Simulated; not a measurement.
# OCH3 on Al(110), shortbridge start, 2x2 cell: photoemission fingerprints, part 2 of 5

Wanted: core-level shifts and unfolded surface bands for OCH3 on Al(110), shortbridge start, 2x2 cell.

DFT, PBE, plane-wave PAW, default files, scalar-relativistic.

So far, work function, upper face (eV): step 2 (the clean face) 3.95.

**3. Relaxing the atoms**

System of this step: Al20H3CO. The cell holds 25 atoms: 3 H, 1 C, 1 O and 20 Al. Its edges and angles: a = 8.080 Å, b = 5.713 Å, c = 23.963 Å, α = 90.0°, β = 90.0°, γ = 90.0°. It derives from Al. How the cell was made: adsorbate; added: OCH3; site: shortbridge; coverage 0.25 monolayer; cell: 2x2; on one face. Regions: ad, 5 atoms (3 H, 1 C and 1 O); L1, 4 atoms (4 Al); L2, 4 atoms (4 Al); L3, 4 atoms (4 Al); rest, 8 atoms (8 Al). Vacuum lies along c.

Levels and vacuum steps follow bond lengths, so the atoms are relaxed first. 12 atoms are held to stand for the bulk. A dipole correction cancels the field between unlike faces.

Input file input.yaml:

```yaml
crystal:
  lattice:
    - [8.08, 0.0, 0.0]
    - [0.0, 5.713422792, 0.0]
    - [0.0, 0.0, 23.963422792]
  atoms:
    - { symbol: H, position: [0.129101079, 0.25, 0.687023007] }
    - { symbol: H, position: [0.937458972, 0.405773524, 0.687023007] }
    - { symbol: H, position: [0.93758632, 0.094226476, 0.687023007] }
    - { symbol: C, position: [0.001607181, 0.25, 0.671165506] }
    - { symbol: O, position: [0.002472779, 0.25, 0.611908529] }
    - { symbol: Al, position: [0.0, 0.0, 0.551399644] }
    - { symbol: Al, position: [0.5, 0.0, 0.551399644] }
    - { symbol: Al, position: [0.0, 0.5, 0.551399644] }
    - { symbol: Al, position: [0.5, 0.5, 0.551399644] }
    - { symbol: Al, position: [0.25, 0.25, 0.491793981] }
    - { symbol: Al, position: [0.75, 0.25, 0.491793981] }
    - { symbol: Al, position: [0.25, 0.75, 0.491793981] }
    - { symbol: Al, position: [0.75, 0.75, 0.491793981] }
    - { symbol: Al, position: [0.0, 0.0, 0.432188318] }
    - { symbol: Al, position: [0.5, 0.0, 0.432188318] }
    - { symbol: Al, position: [0.0, 0.5, 0.432188318] }
    - { symbol: Al, position: [0.5, 0.5, 0.432188318] }
    - { symbol: Al, position: [0.25, 0.25, 0.372582655] }
    - { symbol: Al, position: [0.75, 0.25, 0.372582655] }
    - { symbol: Al, position: [0.25, 0.75, 0.372582655] }
    - { symbol: Al, position: [0.75, 0.75, 0.372582655] }
    - { symbol: Al, position: [0.0, 0.0, 0.312976993] }
    - { symbol: Al, position: [0.5, 0.0, 0.312976993] }
    - { symbol: Al, position: [0.0, 0.5, 0.312976993] }
    - { symbol: Al, position: [0.5, 0.5, 0.312976993] }
kpoints:
  mp_grid: { grid: [4, 6, 1] }
scf:
  occupations: { method: fermi_dirac, width: 0.05 }
  n_extra_bands: 19
hamiltonian:
  xc: pbe
  pseudopotentials: { kind: paw }
output:
  forces: true
  write_potential: true
  volumetric_format: []
efield:
  axis: 3
  dipole_correction: true
relax:
  f_tol: 0.03
  max_steps: 45
  constraints: [{ sites: [13, 14, 15, 16, 17, 18, 19, 20, 21, 22, 23, 24] }]
```

Launch:

```
> dft run input.yaml --threads 4 --pin off --max-ram 12288MiB --backend cpu --events-out ev --progress --plain --runs-dir out
```

Numbers of over 12 decimals in the logs are rounded to 6 here.

Log:

```text
[...]
Crystal: 25 atoms, lattice volume = 1106.258 Å³
Basis set: ecut = 420 eV, 21693 PW (Γ), exchange–correlation on 120×80×324 points (8 copies of the dense FFT grid, shifted against one another)
Bands: 56, of which v1, the nominal top of the filled ones, is band 37 counted from 1 (36 counted from 0)
Symmetry: 1 space group operations
[...]
k-points: 14 of 24 (time reversal used)
[...]
SCF iter   1: F=—  HF=-11611.427921 eV  |F-HF|=—  |Δ(HF+E_count)|=         —  Δρ=1.54e-3  dr2=9.27e-2  ethr=1.77e-3  p=0.070 e·Å  D=1.14e-2 V/Å  ΔV_dip=-0.27 eV  dr2_dipole=6.41e-4  V_vac-E_F(+/−)=3.76/4.04 eV  ⟨swp⟩=10.9  Hψ=4922  notcnv=0  defer=20
[...]
SCF iter   6: F=-11611.420329 eV  HF=-11611.420329 eV  |F-HF|=1.74e-7  |Δ(HF+E_count)|=   2.99e-6  Δρ=1.06e-5  dr2=1.94e-6  ethr=3.08e-8  p=0.197 e·Å  D=3.22e-2 V/Å  ΔV_dip=-0.77 eV  dr2_dipole=6.02e-8  V_vac-E_F(+/−)=3.23/4.00 eV  ⟨swp⟩=12.9  Hψ=6471  notcnv=0
SCF 1 converged in 6 iterations: F = -11611.420329 eV  dr2 = 1.94e-6
  Residual-converged pass: ⟨swp⟩=1.0  Hψ=840  notcnv=0  max |occ|·‖R‖ = 7.0e-9 eV (tolerance 1.0e-8 eV)  dr2=1.94e-6  dr2_onsite=4.46e-8  max |Δocc| = 6.7e-11
[...]
relax step   1: F+E_penalty+E_count = -11611.42032939 eV  Δ(F+E_penalty+E_count) = +0.000e0 eV  max|allowed force component| = 1.503e0 eV/Å  Δτ_max = 0.0000 Å  (6 SCF iters, dr2 threshold 2.25e-5 eV, accepted)
[...]
SCF iter   5: F=-11611.518003 eV  HF=-11611.517995 eV  |F-HF|=7.22e-6  |Δ(HF+E_count)|=   1.37e-5  Δρ=2.55e-5  dr2=1.12e-5  ethr=1.37e-7  p=0.221 e·Å  D=3.61e-2 V/Å  ΔV_dip=-0.86 eV  dr2_dipole=3.32e-12  V_vac-E_F(+/−)=3.11/3.98 eV  ⟨swp⟩=12.4  Hψ=7190  notcnv=0
SCF 2 converged in 5 iterations: F = -11611.518003 eV  dr2 = 1.12e-5
[...]
relax step   2: F+E_penalty+E_count = -11611.51800267 eV  Δ(F+E_penalty+E_count) = -9.767e-2 eV  max|allowed force component| = 9.503e-1 eV/Å  Δτ_max = 0.1074 Å  (5 SCF iters, dr2 threshold 1.00e-4 eV, accepted)
SCF iter   1: F=—  HF=-11611.585761 eV  |F-HF|=—  |Δ(HF+E_count)|=         —  Δρ=4.51e-3  dr2=1.13e-1  ethr=1.06e-3  p=0.221 e·Å  D=3.61e-2 V/Å  ΔV_dip=-0.86 eV  dr2_dipole=9.45e-3  V_vac-E_F(+/−)=3.10/3.97 eV  ⟨swp⟩=2.3  Hψ=1725  notcnv=0  defer=85
[...]
SCF iter   5: F=-11611.559406 eV  HF=-11611.559411 eV  |F-HF|=4.78e-6  |Δ(HF+E_count)|=   7.44e-6  Δρ=1.93e-5  dr2=1.36e-5  ethr=7.73e-8  p=0.257 e·Å  D=4.20e-2 V/Å  ΔV_dip=-1.01 eV  dr2_dipole=1.75e-6  V_vac-E_F(+/−)=2.96/3.97 eV  ⟨swp⟩=12.2  Hψ=7091  notcnv=0
SCF 3 converged in 5 iterations: F = -11611.559406 eV  dr2 = 1.36e-5
[...]
relax step   3: F+E_penalty+E_count = -11611.55940596 eV  Δ(F+E_penalty+E_count) = -4.140e-2 eV  max|allowed force component| = 3.262e-1 eV/Å  Δτ_max = 0.0666 Å  (5 SCF iters, dr2 threshold 5.64e-5 eV, accepted)
[...]
relax step   4: F+E_penalty+E_count = -11611.54869082 eV  Δ(F+E_penalty+E_count) = +1.072e-2 eV  max|allowed force component| = 8.823e-1 eV/Å  Δτ_max = 0.1044 Å  (5 SCF iters, dr2 threshold 1.25e-5 eV, rejected (line search))
SCF iter   1: F=—  HF=-11611.566869 eV  |F-HF|=—  |Δ(HF+E_count)|=         —  Δρ=2.21e-3  dr2=2.00e-2  ethr=3.04e-4  p=0.272 e·Å  D=4.45e-2 V/Å  ΔV_dip=-1.07 eV  dr2_dipole=3.18e-5  V_vac-E_F(+/−)=2.91/3.97 eV  ⟨swp⟩=3.1  Hψ=1802  notcnv=0  defer=68
[...]
SCF iter   6: F=-11611.563606 eV  HF=-11611.563606 eV  |F-HF|=4.87e-8  |Δ(HF+E_count)|=   2.57e-7  Δρ=2.17e-6  dr2=6.96e-8  ethr=1.37e-10  p=0.264 e·Å  D=4.31e-2 V/Å  ΔV_dip=-1.03 eV  dr2_dipole=3.53e-9  V_vac-E_F(+/−)=2.94/3.97 eV  ⟨swp⟩=10.5  Hψ=6095  notcnv=0
SCF 5 converged in 6 iterations: F = -11611.563606 eV  dr2 = 6.96e-8
relax step   5: F+E_penalty+E_count = -11611.56360604 eV  Δ(F+E_penalty+E_count) = -4.200e-3 eV  max|allowed force component| = 1.104e-2 eV/Å  Δτ_max = 0.0459 Å  (6 SCF iters, accepted)
NSCF: frozen V_eff on 14 k-points
the band table was solved once a step of the walk had ended and its energy, with any forces and stress, was formed, with the checks that follow a solve (6282 applications of the Hamiltonian). They found nothing against the state; the energy, forces and stress were not computed again (output.eigenvalues in the input reference)
[...]
SCF converged after 6 iterations
Free energy (F): -11611.563606 eV
[...]
Internal energy: -11611.494386 eV  (E = F + TS)
E sigma→0 (E₀):  -11611.528996 eV
Entropy (-TS):   -0.069220 eV (-2.769 meV/atom)
Fermi energy:    0.254474 eV
Dipole field:    D = 0.043140 V/Å  (p = 0.263742 e·Å, saw-weighted, corrected)
Work function:   Φ+ = 2.9371 eV   Φ− = 3.9708 eV
[...]
--- Forces (eV/Å), atoms counted from 1 ---
  atom   1  H      0.00731426    -0.00000401    -0.00109082
  atom   2  H     -0.00201090     0.00627348     0.00449095
  atom   3  H     -0.00199363    -0.00626711     0.00448175
  atom   4  C      0.00195902     0.00001406    -0.00567288
  atom   5  O     -0.00111159    -0.00003003    -0.01034704
  atom   6  Al    -0.00069741    -0.01103410    -0.00271338
  atom   7  Al    -0.00021199     0.00117077     0.00324875
  atom   8  Al    -0.00069750     0.01104358    -0.00269950
  atom   9  Al    -0.00021384    -0.00117023     0.00325152
  atom  10  Al     0.00457333    -0.00000105    -0.00025394
  atom  11  Al    -0.00387549    -0.00000257     0.00113406
  atom  12  Al     0.00066708     0.00000184     0.00134887
  atom  13  Al    -0.00051135     0.00000319     0.00143103
  atom  14  Al     0.00043846    -0.07267800    -0.09015533
  atom  15  Al    -0.00060255    -0.04369921    -0.12959917
  atom  16  Al     0.00043863     0.07268052    -0.09015726
  atom  17  Al    -0.00060282     0.04370001    -0.12958943
  atom  18  Al    -0.02771665    -0.00000253    -0.12625257
  atom  19  Al     0.02658763    -0.00000248    -0.12540331
  atom  20  Al     0.04236586     0.00000166    -0.14656841
  atom  21  Al    -0.04271122     0.00000141    -0.14896302
  atom  22  Al    -0.00010561     0.09291505     0.24515184
  atom  23  Al    -0.00051664    -0.07742326     0.24995952
  atom  24  Al    -0.00010565    -0.09291461     0.24515214
  atom  25  Al    -0.00051668     0.07742329     0.24996050
  max |Σ_I F_I| component: 1.45e-4 eV/Å
--- Band table (eV; the first three rows and the last of 14) ---
  k-point 0: bands = [... 33 lower, -0.7793, -0.5909, -0.5272, 0.0386, 0.2960, 0.6803, 0.9930, 1.0073, ... 15 higher]
  k-point 1: bands = [... 33 lower, -0.4367, -0.3160, -0.2247, -0.0075, 0.1407, 0.2418, 0.4476, 0.7093, ... 15 higher]
  k-point 2: bands = [... 33 lower, -0.3105, -0.1974, -0.0701, -0.0598, 0.5445, 0.7364, 1.1187, 1.2243, ... 15 higher]
  k-point 13: bands = [... 33 lower, -0.3307, 0.0874, 0.1020, 0.1728, 0.2266, 0.5268, 1.4303, 1.5309, ... 15 higher]
--- Relaxed structure (5 steps of the walk, 4 accepted, 0 SCFs on fresh bases) ---
  F+E_penalty+E_count = -11611.56360604 eV   max|allowed force component| = 1.104e-2 eV/Å
  atoms:
    - { symbol: H, position: [0.132949, 0.250062, 0.678457] }
    - { symbol: H, position: [0.940487, 0.406315, 0.679825] }
    - { symbol: H, position: [0.940566, 0.093614, 0.679824] }
    - { symbol: C, position: [0.0039379, 0.249998, 0.663934] }
    - { symbol: O, position: [-0.00144469, 0.250000, 0.603729] }
    - { symbol: Al, position: [5.0719488681665324e-5, -0.00361058, 0.550414] }
    - { symbol: Al, position: [0.500047, 0.00166025, 0.547706] }
    - { symbol: Al, position: [5.071848615684844e-5, 0.503611, 0.550414] }
    - { symbol: Al, position: [0.500047, 0.498340, 0.547706] }
    - { symbol: Al, position: [0.246958, 0.250000, 0.491526] }
    - { symbol: Al, position: [0.753066, 0.250000, 0.491492] }
    - { symbol: Al, position: [0.250310, 0.750000, 0.493486] }
    - { symbol: Al, position: [0.749689, 0.750000, 0.493467] }
    - { symbol: Al, position: [0.0, 0.0, 0.432188] }
    - { symbol: Al, position: [0.500000, 0.0, 0.432188] }
    - { symbol: Al, position: [0.0, 0.500000, 0.432188] }
    - { symbol: Al, position: [0.500000, 0.500000, 0.432188] }
    - { symbol: Al, position: [0.250000, 0.250000, 0.372582655] }
    - { symbol: Al, position: [0.75, 0.250000, 0.372582655] }
    - { symbol: Al, position: [0.250000, 0.750000, 0.372582655] }
    - { symbol: Al, position: [0.75, 0.750000, 0.372582655] }
    - { symbol: Al, position: [0.0, 0.0, 0.312977] }
    - { symbol: Al, position: [0.500000, 0.0, 0.312977] }
    - { symbol: Al, position: [0.0, 0.500000, 0.312977] }
    - { symbol: Al, position: [0.500000, 0.500000, 0.312977] }
```

Wall time 1.8 min (4 threads of Arm Neoverse V1, shared host); peak memory 1.9 GiB.

This run has no spin polarisation although its electron count is odd.

Relaxation path:

```csv
step,energy less that of the first step (eV),largest force component (eV/Å)
1,0.0000,1.5026
2,-0.0977,0.9503
3,-0.1391,0.3262
4,-0.1284,0.8823
5,-0.1433,0.0110
```

Relaxation step 4 was tried and not accepted.

The atoms that moved most (Å):

```csv
atom,dx,dy,dz,length
H1,0.031,0.000,-0.205,0.208
O5,-0.032,0.000,-0.196,0.199
C4,0.019,0.000,-0.173,0.174
H2,0.024,0.003,-0.172,0.174
H3,0.024,-0.003,-0.173,0.174
Al7,0.000,0.009,-0.089,0.089
Al9,0.000,-0.009,-0.089,0.089
Al12,0.003,0.000,0.041,0.041
```

This step gave:

* free energy: -11611.5636 eV
* energy at zero smearing: -11611.5290 eV
* smearing term TS: 0.06922 eV
* Fermi energy: 0.2545 eV
* symmetry operations: 1
* work function, upper face: 2.937 eV
* work function, lower face: 3.970 eV

The relaxation ends 5.7 meV an atom lower, with a largest force component of 0.011 eV/Å on the free atoms. For the work function, upper face, step 2 gave 3.95 eV; this run, with 25 atoms, gives 2.94 eV (-26 %).

(Part 2 of 5 ends here.)

[Logs are printed without paths, hosts, clocks, repeated set-up lines and the standing remarks that a program may print on its own settings, such as how far it seeks lower states.]

[Hosts, paths, dates, database ids (printed as entryN), source tags and the programs' standing remarks are cut or masked in the printed files.]

[Maps of the electrostatic potential energy from the program leave out the sawtooth potential of an applied field or a dipole correction, so their vacuum need not be flat; work functions include it.]
